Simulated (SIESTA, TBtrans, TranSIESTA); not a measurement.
# Transport through 5 layers of MgO(001) between Pd(100) leads, part 5 of 5

How does 5 layers of MgO(001) between Pd(100) leads carry current as the voltage rises? The current runs along the third cell vector; the first and last atoms are layers of the leads.

SIESTA 5.4.2, TranSIESTA 5.4.2 and TBtrans 5.4.2; PBE, numerical atomic orbitals (DZP), PseudoDojo norm-conserving files converted to PSML; Green functions with half-infinite leads (the session's first sound run).

So far, transmission at the Fermi level: step 4 (transmission at zero bias) 8.8e-5. Also open channels of the lead: step 4 1.62.

In doubt: a PseudoDojo file used here is known to give poor structures and forces, which bears on pressures, cells, forces and phonons.

**8. T(E) at 0 V**

This step: PBE, numerical atomic orbitals (DZP), PseudoDojo norm-conserving files converted to PSML; open system by non-equilibrium Green functions (TBtrans 5.4.2).

TBT.fdf reads:

```
TS.Voltage 0 eV
%block TBT.k
  18 0 0 0.0
  0 18 0 0.0
  0 0 1 0.0
%endblock TBT.k
%block TBT.Contour.line
  from -1.02 eV to 1.02 eV
  delta 0.04 eV
  method mid-rule
%endblock TBT.Contour.line
TBT.T.Bulk true
TBT.DOS.Gf true
TBT.T.Eig 0
TBT.Elecs.Eta 0.0001 eV
%include DEV.fdf
```

Run with:

```bash
$ OMP_NUM_THREADS=1 mpirun -n 4 tbtrans TBT.fdf > main.v0.tbt0.out
```

The program printed:

```text
[set-up: chosen lines alone; mixer, timer, moment and ruler lines and repeats of a warning are left out throughout]
                           *  WELCOME TO TBtrans  *
reinit: Reading from file TBT.fdf
reinit: System Label: DEV
tbt: Number of transport k-points = 164
tbt: Electronic temperature (reference)             =  300.0000 K
tbt: No applied bias
tbt:           >> Electrodes <<
tbt: >> Left
tbt:   Chemical shift                               =    0.000000 eV
tbt:   Electronic temperature                       =  300.000000 K
tbt:   Electrode self-energy imaginary Eta          =  0.1000E-03 eV
tbt: >> Right
tbt:   Chemical shift                               =    0.000000 eV
tbt:   Electronic temperature                       =  300.000000 K
tbt:   Electrode self-energy imaginary Eta          =  0.1000E-03 eV
ts:              >> TBtrans contour <<
 Left principal cell is perfect!
 Right principal cell is perfect!
Region (15): [A]-device
  [ 5 -- 19 ]
  [ 1 -- 4 ]
  [ 20 -- 23 ]
  [ 16 -- 19 ]
Region (4): [TRI] device region
tbt: [memory] sum of electrode and sparse: 8.152 MB
tbt: Estimated file size of DEV.TBT.nc: 11.497 MB
[...]
Currents (ensure entire Fermi function window):
Left -> Right, V [V] / I [A]:  0.00000     V /  0.00000     A
Left -> Right, V [V] / P [W]:  0.00000     V /  0.00000     W
```

The job ended after 72 s (4 MPI ranks of Intel Xeon Platinum 8375C at 2.90GHz (Ice Lake), shared host; peak memory 0.22 GiB).

The run finished with changed settings (mesh = 100); it serves as a test.

Side by side:

| quantity | this run | sound run | difference |
| --- | --- | --- | --- |
| transmission at the Fermi level | 8.872e-5 | 8.818e-5 | 5.4e-7 |
| open channels of the lead | 1.6176 | 1.6174 | 2.0e-4 |
| conductance (G₀) | 1.058e-4 | 1.046e-4 | 1.2e-6 |
| conductance per area (S/m²) | 1.056e11 | 1.044e11 | 1.2e9 |

**9. The open system under bias**

This step: PBE, numerical atomic orbitals (DZP), PseudoDojo norm-conserving files converted to PSML; open system by non-equilibrium Green functions (TranSIESTA 5.4.2).

At this level the bias starts from its own zero-bias density: -0.3 V.

DEV.fdf reads:

```
SystemLabel DEV
NumberOfAtoms 23
NumberOfSpecies 3
%block ChemicalSpeciesLabel
  1 46 Pd
  2 8 O
  3 12 Mg
%endblock ChemicalSpeciesLabel
LatticeConstant 1.0 Ang
%block LatticeVectors
  2.786001 0.000000 0.000000
  0.000000 2.786001 0.000000
  0.000000 0.000000 36.660000
%endblock LatticeVectors
AtomicCoordinatesFormat Ang
%block AtomicCoordinatesAndAtomicSpecies
  0.000000 0.000000 0.985000 1
  1.393000 1.393000 2.955000 1
  0.000000 0.000000 4.925000 1
  1.393000 1.393000 6.895000 1
  0.000000 0.000000 8.865000 1
  1.393000 1.393000 10.835000 1
  1.393000 1.393000 12.985000 2
  0.000000 0.000000 12.985000 3
  0.000000 0.000000 15.165000 2
  1.393000 1.393000 15.165000 3
  1.393000 1.393000 17.345000 2
  0.000000 0.000000 17.345000 3
  0.000000 0.000000 19.525000 2
  1.393000 1.393000 19.525000 3
  1.393000 1.393000 21.705000 2
  0.000000 0.000000 21.705000 3
  1.393000 1.393000 23.855000 1
  0.000000 0.000000 25.825000 1
  1.393000 1.393000 27.795000 1
  0.000000 0.000000 29.765000 1
  1.393000 1.393000 31.735000 1
  0.000000 0.000000 33.705000 1
  1.393000 1.393000 35.675000 1
%endblock AtomicCoordinatesAndAtomicSpecies
XC.Functional GGA
XC.Authors PBE
PAO.BasisSize DZP
PAO.EnergyShift 0.01 Ry
PAO.SplitNorm 0.15
Mesh.Cutoff 100 Ry
ElectronicTemperature 300 K
Spin non-polarized
MaxSCFIterations 120
SCF.MustConverge true
SCF.DM.Tolerance 0.002
SCF.H.Tolerance 0.03 eV
TS.SCF.DM.Tolerance 0.0001
TS.SCF.H.Tolerance 3.675e-04 Ry
SCF.Mixer.Method Pulay
SCF.Mixer.Weight 0.05
SCF.Mixer.History 4
WriteMullikenPop 1
%block kgrid.MonkhorstPack
  10 0 0 0.0
  0 10 0 0.0
  0 0 2 0.0
%endblock kgrid.MonkhorstPack
%block TS.Elecs
  Left
  Right
%endblock TS.Elecs
%block TS.Elec.Left
  HS ELEC.TSHS
  DM-init bulk
  chemical-potential Left
  semi-inf-direction -A3
  electrode-position 1
  bulk true
  Eta 0.0001 eV
  Out-of-core true
  tbt.Out-of-core false
%endblock TS.Elec.Left
%block TS.Elec.Right
  HS ELEC.TSHS
  DM-init bulk
  chemical-potential Right
  semi-inf-direction +A3
  electrode-position end -1
  bulk true
  Eta 0.0001 eV
  Out-of-core true
  tbt.Out-of-core false
%endblock TS.Elec.Right
%block TS.ChemPots
  Left
  Right
%endblock TS.ChemPots
%block TS.ChemPot.Left
  mu V/2
  contour.eq
    begin
      C-Left
      T-Left
    end
%endblock TS.ChemPot.Left
%block TS.Contour.C-Left
  part circle
  from -110.0 eV + V/2 to -10 kT + V/2
  points 40
  method g-legendre
%endblock TS.Contour.C-Left
%block TS.Contour.T-Left
  part tail
  from prev to inf
  points 10
  method g-fermi
%endblock TS.Contour.T-Left
%block TS.ChemPot.Right
  mu -V/2
  contour.eq
    begin
      C-Right
      T-Right
    end
%endblock TS.ChemPot.Right
%block TS.Contour.C-Right
  part circle
  from -110.0 eV - V/2 to -10 kT - V/2
  points 40
  method g-legendre
%endblock TS.Contour.C-Right
%block TS.Contour.T-Right
  part tail
  from prev to inf
  points 10
  method g-fermi
%endblock TS.Contour.T-Right
TS.Elecs.Neglect.Principal true
TS.Contours.Eq.Pole 2.5 eV
%block TS.Contours.nEq
  neq
%endblock TS.Contours.nEq
%block TS.Contour.nEq.neq
  part line
  from -|V|/2 - 5 kT to |V|/2 + 5 kT
  delta 0.02 eV
  method mid-rule
%endblock TS.Contour.nEq.neq
Diag.ParallelOverK true
SaveElectrostaticPotential true
DM.UseSaveDM true
SolutionMethod transiesta
TS.Voltage -0.3 eV
TS.SCF.dQ.Converge false
TS.Contours.nEq.Eta 0.005 eV
```

Run with:

```bash
$ OMP_NUM_THREADS=1 mpirun -n 4 siesta DEV.fdf > main.v0.scf-0.3.out
```

The program printed:

```text
[set-up: chosen lines alone; mixer, timer, moment and ruler lines and repeats of a warning are left out throughout]
                           *  WELCOME TO SIESTA  *
reinit: Reading from file DEV.fdf
reinit: System Label: DEV
Semicore shell(s) with  8 electrons included in the valence for Pd
Semicore shell(s) with  8 electrons included in the valence for Mg
# WARNING: This information might be incomplete!
siesta: System type = bulk
initatomlists: Number of atoms, orbitals, and projectors:     23   357   339
redata: Spin configuration                          = none
redata: Mesh Cutoff                                 =   100.0000 Ry
redata: Max. number of SCF Iter                     =      120
Total number of electrons:   314.000000
siesta: k-grid: Number of k-points = 116
Electrode: Left has very few k-points in the semi-infinite direction, at least 20 is recommended.
ts: Voltage                                         =   -0.3000 Volts
ts: Electronic temperature                          =  300.000000 K
ts: Solution method                                 =    BTD
ts:           >> Electrodes <<
ts: >> Left
ts:   Semi-infinite direction for electrode         = negative wrt. E3
ts:   Chemical shift                                =   -0.150000 eV
ts:   Electronic temperature                        =  300.000000 K
ts:   Bulk H, S in electrode region                 =    T
ts: >> Right
ts:   Semi-infinite direction for electrode         = positive wrt. E3
ts:   Chemical shift                                =    0.150000 eV
ts:   Electronic temperature                        =  300.000000 K
ts:   Bulk H, S in electrode region                 =    T
ts:            >> Residual contour <<
ts:    Number of poles                              =   16
ts:    Number of poles                              =   16
ts:          >> Equilibrium contour <<
ts:         >> non-Equilibrium contour <<
 Left principal cell is perfect!
 Right principal cell is perfect!
Attempting to read DM, EDM from TSDE file... Succeeded...
                     *  WELCOME TO TRANSIESTA  *
InitMesh: MESH = 18 x 18 x 240 = 77760
InitMesh: Mesh cutoff (required, used) =   100.000   115.368 Ry
[...]
transiesta: Charge distribution, target =    314.00000
Total charge                  [Q]  :    314.00018
Device                        [D]  :    169.40912
Left                          [E1] :    71.40071
Left                 / device [C1] :     0.59406
Right                         [E2] :    71.40071
Right                / device [C2] :     0.59629
Other                         [O]  :      0.59929
Excess charge                [dQ]  :  1.84536E-04
ts-q:         D        E1        C1        E2        C2         dQ
ts-q:   246.859    71.401  -155.043    71.401     0.716 -0.781E+02
[...]
iscf     Eharris(eV)        E_KS(eV)     FreeEng(eV)     dDmax    Ef(eV) dHmax(eV)
ts-scf:    1   516325.015065   125698.775248   125698.775248 61.948576 -5.698708**********
ts-q:    64.336    71.401    -0.211    71.401    -6.616 -0.113E+03
ts-scf:    2   479660.713036    53609.740677    53609.740677********** -5.698708**********
[... further lines left out ...]
ts-scf:  118    26394.620819   -28117.117434   -28117.117434177.830907 -5.698708**********
ts-q:   182.729    71.401    -0.037    71.401   -73.750 -0.617E+02
ts-scf:  119    16179.077887   -37686.690673   -37686.690673186.246256 -5.698708**********
ts-q:   148.381    71.401    -0.038    71.401    -8.705 -0.310E+02
ts-scf:  120   -12918.779358   -39293.532309   -39293.532309189.453715 -5.698708**********
SCF_NOT_CONV: SCF did not converge in maximum number of steps (required).
[...]
Stopping Program from Node:    2
```

Run time: 38 min. Hardware: 4 MPI ranks; peak memory 0.79 GiB.

The run stopped without converging, so none of its numbers is a property of the system.

Under bias the cycle did not settle; smaller steps in voltage or gentler mixing are the usual cure. The sweep ends here.

**10. Outcome**

| Property | Result |
| --- | --- |
| conductance, first run | 1.0e-4 G₀ |

What this shows: The zero-bias conductance is 1.0e-4 G0; for this first case no current-voltage curve was obtained, because fewer than two biased runs ended. The junction passes 0.0064 % of what the lead's channels allow, which is tunnelling. The geometry stands as built, unrelaxed; at zero bias the first case bears forces up to 2.0 eV/Å on atoms away from the electrode layers. In the case first run T(E) doesn't run one way near the Fermi level; it lies from 7.8e-5 to 1.3e-4 within 0.08 eV. The transverse mesh and the energy step were not refined, so the conductance is not shown to be converged. TranSIESTA warns that the electrodes have fewer than the 20 k-points along the current that it recommends. The barrier is strained to the lead's lattice, with one termination and registry; semilocal functionals give it too small a gap.

[Logs are printed without paths, hosts, clocks, repeated set-up lines and the standing remarks that a program may print on its own settings, such as how far it seeks lower states.]

[Hosts, paths, dates, database ids (printed as entryN), source tags and the programs' standing remarks are cut or masked in the printed files.]

[The hand estimate by Mott's formula is printed only where it lies within 25 % of the full integral.]
